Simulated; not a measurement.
# CO on Li(100): change of the work function, part 5 of 6

How does CO on the bridge site change the work function of Li(100) as the layer fills?

Plane-wave DFT, r2SCAN, built-in PAW (the session's first sound run).

So far, work function, upper face (eV): step 2 (the clean slab) 2.92; step 5 (adsorbate added, k-mesh 5×5×1, coverage 0.5 ML) 3.69; step 6 (the covered slab, k-mesh 9×9×1, coverage 1 ML) 4.39; step 8 (the slab at 0.25 ML, atoms frozen) 3.38; step 9 (the substrate of the 0.25 ML cell alone) 2.96.

## (10) The adsorbate layer of the 0.25 ML cell alone

System of this step: CO/Li(100), adsorbate layer alone, atoms held. The cell holds 2 atoms: 1 C and 1 O. Its edges and angles: a = 6.980 Å, b = 6.980 Å, c = 27.133 Å, α = 90.0°, β = 90.0°, γ = 90.0°. Vacuum lies along c.

The third part; a free layer of atoms may carry a moment, so spin is on.

The input, input.yaml:

```yaml
crystal:
  lattice:
    - [6.98, 0.0, 0.0]
    - [0.0, 6.98, 0.0]
    - [0.0, 0.0, 27.1329745218]
  atoms:
    - { symbol: C, position: [0.25, 0.0, 0.6535652674], spin: 1.0 }
    - { symbol: O, position: [0.25, 0.0, 0.6959081686] }
magnetization:
  spin_polarized: true
kpoints:
  mp_grid: { grid: [5, 5, 1] }
hamiltonian:
  xc: r2scan
scf:
  occupations: { method: fermi_dirac, width: 0.1 }
  convergence: { dr2_threshold: 1.0e-08 }
efield:
  axis: 3
  dipole_correction: true
  ramp_position: 0.97
  ramp_width: 0.06
output:
  write_potential: true
  write_density: true
  volumetric_format: npy
```

Started as:

```bash
dft run input.yaml --threads 4 --pin off --max-ram 12288MiB --backend cpu --events-out ev --progress --plain --runs-dir out
```

Numbers of over 12 decimals in the logs are rounded to 6 here.

Log:

```text
[...]
Crystal: 2 atoms, lattice volume = 1321.929 Å³
Basis set: ecut = 500 eV, 33555 PW (Γ), exchange–correlation on 216×216×800 points (64 copies of the dense FFT grid, shifted against one another)
Bands: 10, of which v1, the nominal top of the filled ones, is band 5 counted from 1 (4 counted from 0)
Symmetry: 8 space group operations
k-points: 6 of 25
[...]
Starting moments: Σ|m| = 1 μB on 1 of 2 sites
[...]
SCF iter   1: F=—  HF=-818.585098 eV  |F-HF|=—  |Δ(HF+E_count)|=         —  Δρ=1.04e-2 (↑8.25e-3 ↓1.04e-2)  dr2=2.39e0  dr2_τ=1.32e-1  dr2_m=2.68e-1  M=0.000 μB ∫|m|=0.262 μB  β_m=0.30  ethr=3.10e-3  p=0.000 e·Å  D=7.10e-8 V/Å  ΔV_dip=-0.00 eV  dr2_dipole=2.03e-3  V_vac-E_F(+/−)=7.05/7.05 eV  ⟨swp⟩=5.5  Hψ=879  notcnv=0
[...]
spin=Collinear: Resta preconditioning applied to the charge; magnetization (m = ρ↑ − ρ↓) channel mixes plain (no charge-response kernel on spin).
SCF iter   2: F=—  HF=-818.219525 eV  |F-HF|=—  |Δ(HF+E_count)|=   3.66e-1  Δρ=6.38e-3 (↑4.72e-3 ↓6.38e-3)  dr2=5.16e-1  dr2_τ=2.11e-2  dr2_m=1.34e-1  M=0.000 μB ∫|m|=0.266 μB  β_m=0.30  ethr=3.10e-3  p=-0.051 e·Å  D=-6.99e-3 V/Å  ΔV_dip=0.19 eV  dr2_dipole=1.41e-3  V_vac-E_F(+/−)=6.66/6.47 eV  ⟨swp⟩=3.0  Hψ=348  notcnv=0  defer=12  κ⁻¹=1.0e0(r=1)
[...]
SCF iter   7: F=—  HF=-818.281027 eV  |F-HF|=—  |Δ(HF+E_count)|=   8.28e-3  Δρ=7.88e-4 (↑7.88e-4 ↓7.80e-4)  dr2=4.53e-6  dr2_τ=5.82e-5  dr2_m=7.45e-3  M=0.000 μB ∫|m|=0.120 μB  β_m=0.30  ethr=6.93e-7  p=0.019 e·Å  D=2.57e-3 V/Å  ΔV_dip=-0.07 eV  dr2_dipole=2.24e-8  V_vac-E_F(+/−)=5.78/5.85 eV  ⟨swp⟩=4.2  Hψ=289  notcnv=0  defer=12
[...]
spin-set hold released at iteration 7 (site moments contracting): the magnetisation degrees of freedom join the quasi-Newton model from the next iteration; the mixer history was flushed
SCF iter   8: F=—  HF=-818.286095 eV  |F-HF|=—  |Δ(HF+E_count)|=   5.07e-3  Δρ=6.34e-4 (↑6.30e-4 ↓6.34e-4)  dr2=1.01e-6  dr2_τ=4.34e-5  dr2_m=4.84e-3  M=0.000 μB ∫|m|=0.103 μB  β_m=0.30  ethr=4.53e-8  p=0.019 e·Å  D=2.54e-3 V/Å  ΔV_dip=-0.07 eV  dr2_dipole=1.99e-10  V_vac-E_F(+/−)=5.78/5.85 eV  ⟨swp⟩=3.0  Hψ=332  notcnv=0  defer=12  κ⁻¹=1.0e0(r=1)
[...]
SCF iter  18: F=-818.296438 eV  HF=-818.296438 eV  |F-HF|=1.07e-9  |Δ(HF+E_count)|=  3.93e-10  Δρ=2.18e-8 (↑2.02e-8 ↓2.18e-8)  dr2=5.35e-13  dr2_τ=1.13e-13  dr2_m=5.19e-12  M=0.000 μB ∫|m|=0.000 μB  ethr=1.00e-12  p=0.018 e·Å  D=2.50e-3 V/Å  ΔV_dip=-0.07 eV  dr2_dipole=3.00e-16  V_vac-E_F(+/−)=5.78/5.85 eV  ⟨swp⟩=5.3  Hψ=538  notcnv=0
SCF 1 converged in 18 iterations: F = -818.296438 eV  dr2 = 5.35e-13
[...]
WARN: the starting moments were not kept: the SCF closed with an absolute magnetisation of 2.3e-6 μB, where they sum to 1 μB in size (1 site). That is at most 0.1 of that sum. Measured as dr2_m measures the in/out step, that magnetisation stands 1.6e-12 eV from none, at or under the dr2_threshold of 1.0e-8 eV: it is no larger than a step whose dr2_m would equal this threshold. The system may hold no moment; this SCF  [...]
[...]
this state was not tested for a lower state beside it, because the mixer in use, unlike msr1, does not test its closes by its own steps (another_mixer; see scf.mixing.algorithm and scf.lower_state_search)
SCF converged after 18 iterations
Magnetization: 0.0000 μB (5.0000 up, 5.0000 down)
Absolute magnetization: 0.0000 μB (∫|ρ↑−ρ↓|, with the PAW one-centre terms)
[...]
Per-site moments (μB) at R_I (Å): [(8.212911383007183e-8, 0.473917), (-2.991216407413047e-7, 0.473917)]
Free energy (F): -818.296438 eV
[...]
Internal energy: -818.296438 eV  (E = F + TS)
E sigma→0 (E₀):  -818.296438 eV
Fermi energy:    -5.652267 eV
Dipole field:    D = 0.002495 V/Å  (p = 0.018227 e·Å, saw-weighted, corrected)
Work function:   Φ+ = 5.7789 eV   Φ− = 5.8466 eV
[...]
--- Band table (eV; the first three rows and the last of 12) ---
[...]
```

The job ended after 79 s (4 threads of Arm Neoverse V1, shared host; peak memory 3.3 GiB).

This step gave:

- gap on the k-mesh: 7.607 eV
- dipole along the normal: 0.01823 e·Å
- step between the vacuum levels: -0.06770 eV
- ionisation energy, upper face: 9.555 eV
- electron affinity, upper face: 1.948 eV
- ionisation energy, lower face: 9.623 eV

At this spacing and smearing the free layer keeps no moment.

## (11) Where the charge went at 0.25 ML

This step: plane-wave DFT, r2SCAN, built-in PAW; density difference on adsorption.

The densities of the parts are taken from that of the whole and averaged over planes; the first moment of what is left gives the step in the potential.

This step gave:

| Quantity | Value |
| --- | --- |
| largest charge moved | -0.001959 e/Å² |
| potential step from the moved charge | 0.5249 eV |

The electron density difference oscillates, so the rows of the table below give means over windows of 1 Å about each position, cut where the curve ends. Its maxima inside the range that stand out by 2 % of the span (Å: e/Å³): 8.5: 1.3e-4, 11.7: 3.1e-4, 14.5: 5.3e-4, 17.1: 0.00181, 17.8: 0.00281, 19.0: 9.0e-4. Its minima: 10.2: -2.1e-4, 13.0: -4.4e-4, 16.0: -0.00228, 17.4: 0.00119, 18.5: -0.00165.

Planar mean, whole system less its parts. Electron density difference against z; means over each step:

```csv
z (Å),electron density difference (e/Å³)
2,-9.2e-8
3,-4.9e-7
4,-2.4e-6
5,-9.7e-6
6,-2.8e-5
7,-3.3e-5
8,6.4e-5
9,7.2e-5
10,-1.7e-4
11,7.4e-5
12,1.6e-4
13,-3.5e-4
14,2.4e-4
15,-1.9e-4
16,-0.00174
17,0.00116
18,7.5e-4
19,-2.6e-5
20,3.8e-5
21,-1.0e-5
22,-2.3e-6
23,-3.5e-7
24,-5.2e-8
```

The electrons moved below z oscillates, so the rows of the table below give means over windows of 2.98 Å about each position, cut where the curve ends. Its maxima inside the range that stand out by 2 % of the span (Å: e/Å²): 9.2: 6.9e-5, 12.2: 1.5e-4, 14.9: 1.8e-4, 18.0: 4.2e-4. Its minima: 7.5: -7.4e-5, 10.9: -1.3e-4, 13.7: -2.6e-4, 16.6: -0.00196, 18.7: -3.5e-4.

Planar mean, whole system less its parts. Electrons moved below z against z; means over each step:

| z (Å) | electrons moved below z (e/Å²) |
| --- | --- |
| 1.49 | -5.3e-8 |
| 4.47 | -6.0e-6 |
| 7.45 | -3.9e-5 |
| 10.43 | -2.2e-5 |
| 13.41 | -3.0e-5 |
| 16.39 | -8.8e-4 |
| 19.37 | 7.0e-7 |
| 22.35 | 1.3e-6 |
| 25.33 | -3.1e-8 |

## (12) A changed input: hamiltonian.xc = "revpbe"

This step: plane-wave DFT, r2SCAN, built-in PAW, but for the change named below.

System of this step: CO/Li(100). The cell holds 7 atoms: 5 Li, 1 C and 1 O. Cell: a = 3.490 Å, b = 3.490 Å, c = 27.133 Å, α = 90.0°, β = 90.0°, γ = 90.0°. Vacuum lies along c.

A run with a changed input: it repeats the earlier run at 1 ML with hamiltonian.xc from r2scan to revpbe.

The input, input.yaml:

```yaml
crystal:
  lattice:
    - [3.49, 0.0, 0.0]
    - [0.0, 3.49, 0.0]
    - [0.0, 0.0, 27.1329745218]
  atoms:
    - { symbol: Li, position: [0.0, 0.0, 0.3316997181] }
    - { symbol: Li, position: [0.5, 0.5, 0.3960126079] }
    - { symbol: Li, position: [0.0, 0.0, 0.4575756014] }
    - { symbol: Li, position: [0.5, 0.5, 0.5194008401] }
    - { symbol: Li, position: [0.0, 0.0, 0.586603337] }
    - { symbol: C, position: [0.5, 0.0, 0.6255478738] }
    - { symbol: O, position: [0.5, 0.0, 0.6683002819] }
kpoints:
  mp_grid: { grid: [9, 9, 1] }
hamiltonian:
  xc: revpbe
scf:
  occupations: { method: fermi_dirac, width: 0.1 }
  convergence: { dr2_threshold: 1.0e-08 }
efield:
  axis: 3
  dipole_correction: true
  ramp_position: 0.97
  ramp_width: 0.06
relax:
  f_tol: 0.02
  max_steps: 60
  constraints: [{ sites: [0, 1] }]
output:
  bader: true
  write_potential: true
  write_density: true
  volumetric_format: npy
```

Log:

```text
[...]
Crystal: 7 atoms, lattice volume = 330.482 Å³
Basis set: ecut = 420 eV, 6415 PW (Γ), exchange–correlation on 48×48×384 points (8 copies of the dense FFT grid, shifted against one another)
Bands: 20, of which v1, the nominal top of the filled ones, is band 13 counted from 1 (12 counted from 0)
Symmetry: 4 space group operations
[...]
k-points: 25 of 81
[...]
SCF iter   1: F=—  HF=-1844.975639 eV  |F-HF|=—  |Δ(HF+E_count)|=         —  Δρ=7.20e-3  dr2=3.64e0  ethr=1.77e-3  p=-0.211 e·Å  D=-1.16e-1 V/Å  ΔV_dip=3.14 eV  dr2_dipole=2.09e0  V_vac-E_F(+/−)=5.69/2.54 eV  ⟨swp⟩=9.5  Hψ=3380  notcnv=0
[...]
SCF iter  10: F=-1844.844245 eV  HF=-1844.844245 eV  |F-HF|=8.47e-9  |Δ(HF+E_count)|=   2.14e-8  Δρ=3.44e-7  dr2=7.26e-10  ethr=4.00e-11  p=-0.086 e·Å  D=-4.70e-2 V/Å  ΔV_dip=1.27 eV  dr2_dipole=9.77e-14  V_vac-E_F(+/−)=4.40/3.13 eV  ⟨swp⟩=7.4  Hψ=2235  notcnv=0
SCF 1 converged in 10 iterations: F = -1844.844245 eV  dr2 = 7.26e-10
[...]
relax step   1: F+E_penalty+E_count = -1844.84424468 eV  Δ(F+E_penalty+E_count) = +0.000e0 eV  max|allowed force component| = 9.660e-1 eV/Å  Δτ_max = 0.0000 Å  (10 SCF iters, accepted)
[...]
SCF iter   9: F=-1844.982758 eV  HF=-1844.982758 eV  |F-HF|=5.56e-9  |Δ(HF+E_count)|=   2.65e-8  Δρ=4.76e-7  dr2=7.45e-10  ethr=4.00e-11  p=-0.096 e·Å  D=-5.24e-2 V/Å  ΔV_dip=1.42 eV  dr2_dipole=3.11e-11  V_vac-E_F(+/−)=4.54/3.12 eV  ⟨swp⟩=8.0  Hψ=2398  notcnv=0
SCF 2 converged in 9 iterations: F = -1844.982758 eV  dr2 = 7.45e-10
[...]
relax step   2: F+E_penalty+E_count = -1844.98275816 eV  Δ(F+E_penalty+E_count) = -1.385e-1 eV  max|allowed force component| = 8.631e-1 eV/Å  Δτ_max = 0.1648 Å  (9 SCF iters, accepted)
SCF iter   1: F=—  HF=-1845.152151 eV  |F-HF|=—  |Δ(HF+E_count)|=         —  Δρ=1.74e-2  dr2=1.05e0  ethr=3.10e-3  p=-0.096 e·Å  D=-5.24e-2 V/Å  ΔV_dip=1.42 eV  dr2_dipole=2.24e-1  V_vac-E_F(+/−)=4.48/3.06 eV  ⟨swp⟩=4.3  Hψ=2003  notcnv=0
[...]
SCF iter   9: F=-1845.082141 eV  HF=-1845.082141 eV  |F-HF|=4.15e-9  |Δ(HF+E_count)|=   2.54e-8  Δρ=3.80e-7  dr2=6.04e-10  ethr=4.00e-11  p=-0.095 e·Å  D=-5.20e-2 V/Å  ΔV_dip=1.41 eV  dr2_dipole=3.38e-12  V_vac-E_F(+/−)=4.51/3.10 eV  ⟨swp⟩=8.0  Hψ=2451  notcnv=0
SCF 3 converged in 9 iterations: F = -1845.082141 eV  dr2 = 6.04e-10
relax step   3: F+E_penalty+E_count = -1845.08214121 eV  Δ(F+E_penalty+E_count) = -9.938e-2 eV  max|allowed force component| = 6.907e-1 eV/Å  Δτ_max = 0.1939 Å  (9 SCF iters, accepted)
[...]
relax step   4: F+E_penalty+E_count = -1845.10566149 eV  Δ(F+E_penalty+E_count) = -2.352e-2 eV  max|allowed force component| = 2.921e-1 eV/Å  Δτ_max = 0.1906 Å  (9 SCF iters, accepted)
[...]
relax step   5: F+E_penalty+E_count = -1845.10243415 eV  Δ(F+E_penalty+E_count) = +3.227e-3 eV  max|allowed force component| = 1.651e0 eV/Å  Δτ_max = 0.2000 Å  (8 SCF iters, rejected (line search))
[...]
relax step   6: F+E_penalty+E_count = -1845.11244094 eV  Δ(F+E_penalty+E_count) = -6.779e-3 eV  max|allowed force component| = 5.662e-2 eV/Å  Δτ_max = 0.0962 Å  (8 SCF iters, accepted)
[...]
relax step   7: F+E_penalty+E_count = -1845.11621188 eV  Δ(F+E_penalty+E_count) = -3.771e-3 eV  max|allowed force component| = 5.573e-2 eV/Å  Δτ_max = 0.0976 Å  (8 SCF iters, accepted)
[...]
relax step   8: F+E_penalty+E_count = -1845.11829052 eV  Δ(F+E_penalty+E_count) = -2.079e-3 eV  max|allowed force component| = 3.768e-2 eV/Å  Δτ_max = 0.1332 Å  (8 SCF iters, accepted)
SCF iter   1: F=—  HF=-1845.118646 eV  |F-HF|=—  |Δ(HF+E_count)|=         —  Δρ=1.07e-3  dr2=3.59e-3  ethr=8.60e-5  p=-0.093 e·Å  D=-5.09e-2 V/Å  ΔV_dip=1.38 eV  dr2_dipole=9.45e-4  V_vac-E_F(+/−)=4.40/3.01 eV  ⟨swp⟩=2.0  Hψ=1275  notcnv=0
[...]
SCF iter   7: F=-1845.118303 eV  HF=-1845.118303 eV  |F-HF|=2.12e-8  |Δ(HF+E_count)|=   4.89e-8  Δρ=4.70e-7  dr2=2.47e-9  ethr=4.00e-11  p=-0.093 e·Å  D=-5.12e-2 V/Å  ΔV_dip=1.39 eV  dr2_dipole=2.12e-10  V_vac-E_F(+/−)=4.40/3.01 eV  ⟨swp⟩=7.7  Hψ=2358  notcnv=0
SCF 9 converged in 7 iterations: F = -1845.118303 eV  dr2 = 2.47e-9
relax step   9: F+E_penalty+E_count = -1845.11830347 eV  Δ(F+E_penalty+E_count) = -1.294e-5 eV  max|allowed force component| = 5.333e-3 eV/Å  Δτ_max = 0.0155 Å  (7 SCF iters, accepted)
[...]
SCF converged after 7 iterations
Free energy (F): -1845.118303 eV
[...]
Internal energy: -1845.010517 eV  (E = F + TS)
E sigma→0 (E₀):  -1845.064410 eV
Entropy (-TS):   -0.107787 eV (-15.398 meV/atom)
Fermi energy:    -1.504768 eV
Dipole field:    D = -0.051178 V/Å  (p = -0.093469 e·Å, saw-weighted, corrected)
Work function:   Φ+ = 4.4007 eV   Φ− = 3.0121 eV
[...]
--- Forces (eV/Å), atoms counted from 1 ---
  atom   1  Li     0.00000000     0.00000000    -0.06067302
  atom   2  Li     0.00000000     0.00000000     0.06161526
  atom   3  Li     0.00000000     0.00000000    -0.00339349
  atom   4  Li     0.00000000     0.00000000     0.00533283
  atom   5  Li     0.00000000     0.00000000    -0.00521666
  atom   6  C      0.00000000     0.00000000    -0.00083351
  atom   7  O      0.00000000     0.00000000     0.00316994
  max |Σ_I F_I| component: 1.35e-6 eV/Å
--- Band table (eV; the first three rows and the last of 25) ---
  k-point 0: bands = [... 9 lower, -8.1374, -4.6894, -3.7733, -2.4181, -0.8121, 0.1943, 0.5480, 0.9470, ... 3 higher]
  k-point 1: bands = [... 9 lower, -8.0538, -4.5744, -3.6615, -2.3136, -0.7314, 0.2172, 0.2284, 1.0989, ... 3 higher]
  k-point 2: bands = [... 9 lower, -7.8855, -4.2292, -3.3308, -2.0310, -0.7528, -0.1235, 0.2763, 1.2926, ... 3 higher]
  k-point 24: bands = [... 9 lower, -7.2623, -1.2274, -1.1210, -0.8124, -0.7240, -0.1598, 0.3490, 1.1314, ... 3 higher]
--- Relaxed structure (9 steps of the walk, 8 accepted, 0 SCFs on fresh bases) ---
  F+E_penalty+E_count = -1845.11830347 eV   max|allowed force component| = 5.333e-3 eV/Å
  atoms:
    - { symbol: Li, position: [0.0, 0.0, 0.331700] }
    - { symbol: Li, position: [0.5, 0.5, 0.3960126079] }
    - { symbol: Li, position: [0.0, 0.0, 0.460718] }
    - { symbol: Li, position: [0.5, 0.5, 0.522368] }
    - { symbol: Li, position: [0.0, 0.0, 0.597834] }
    - { symbol: C, position: [0.5, 0.0, 0.657824] }
    - { symbol: O, position: [0.5, 0.0, 0.700450] }
--- Bader charges: 7 sites ---
  site symbol  charge [e]  shift [e] shared [e]
     0     Li      0.7908     0.0017    -0.0043
     1     Li      0.8033     0.0003    -0.0078
     2     Li      0.8116     0.0003     0.0185
     3     Li      0.7966     0.0006    -0.0139
     4     Li      0.8413     0.0002     0.4514
     5      C      0.6682     0.0041     0.6480
     6      O     -1.0920     0.0039    -1.0920
  maxima off the nuclei: 7, with 3.6199 electrons
[...]
charge, to which what the maxima have on the atom's side is counted
  estimated error of the sums over rays = 6.0e-4 e
```

Wall time 71 s (4 threads); peak memory 0.59 GiB.

Step by step:

```
step  energy less that of the first step (eV)  largest force component (eV/Å)
   1                                   0.0000                          0.9660
   2                                  -0.1385                          0.8631
   3                                  -0.2379                          0.6907
   4                                  -0.2614                          0.2921
   5                                  -0.2582                          1.6512
   6                                  -0.2682                          0.0566
   7                                  -0.2720                          0.0557
   8                                  -0.2740                          0.0377
   9                                  -0.2741                          0.0053
```

Relaxation step 5 was tried and not accepted.

The run keeps the 4 symmetry operations that it works with, so distortions that break them were not tested.

The atoms that moved most (Å):

```csv
atom,dx,dy,dz,length
C6,0.000,0.000,0.876,0.876
O7,0.000,0.000,0.872,0.872
Li5,0.000,0.000,0.305,0.305
Li3,0.000,0.000,0.085,0.085
Li4,0.000,0.000,0.081,0.081
```

Final coordinates:

```
Li C O
1.0
     3.49000    0.00000    0.00000
     0.00000    3.49000    0.00000
     0.00000    0.00000   27.13297
Li C O
5 1 1
Direct
  0.00000 0.00000 0.33170
  0.50000 0.50000 0.39601
  0.00000 0.00000 0.46072
  0.50000 0.50000 0.52237
  0.00000 0.00000 0.59783
  0.50000 0.00000 0.65782
  0.50000 0.00000 0.70045
```

Numbers from this step:

* energy at zero smearing: -1845.0644 eV
* work function, upper face: 4.401 eV
* work function, lower face: 3.012 eV
* dipole along the normal: -0.09347 e·Å
* step between the vacuum levels: 1.389 eV

| quantity | this run | earlier run | difference |
| --- | --- | --- | --- |
| work function, upper face (eV) | 4.401 | 4.387 | 0.014 |
| work function, lower face (eV) | 3.012 | 3.064 | -0.052 |
| dipole along the normal (e·Å) | -0.09347 | -0.08902 | -0.0044 |

What moves beyond 0.01 in its unit (for the dipole 0.5 % and 5e-5 e·Å): dipole along the normal (-0.00445 e·Å), work function, lower face (-0.0519 eV) and work function, upper face (+0.0141 eV).

[end of part 5 of 6]

[Logs are printed without paths, hosts, clocks, repeated set-up lines and the standing remarks that a program may print on its own settings, such as how far it seeks lower states.]

[Hosts, paths, dates, database ids (printed as entryN), source tags and the programs' standing remarks are cut or masked in the printed files.]

[Maps of the electrostatic potential energy from the program leave out the sawtooth potential of an applied field or a dipole correction, so their vacuum need not be flat; planar profiles and work functions include it.]
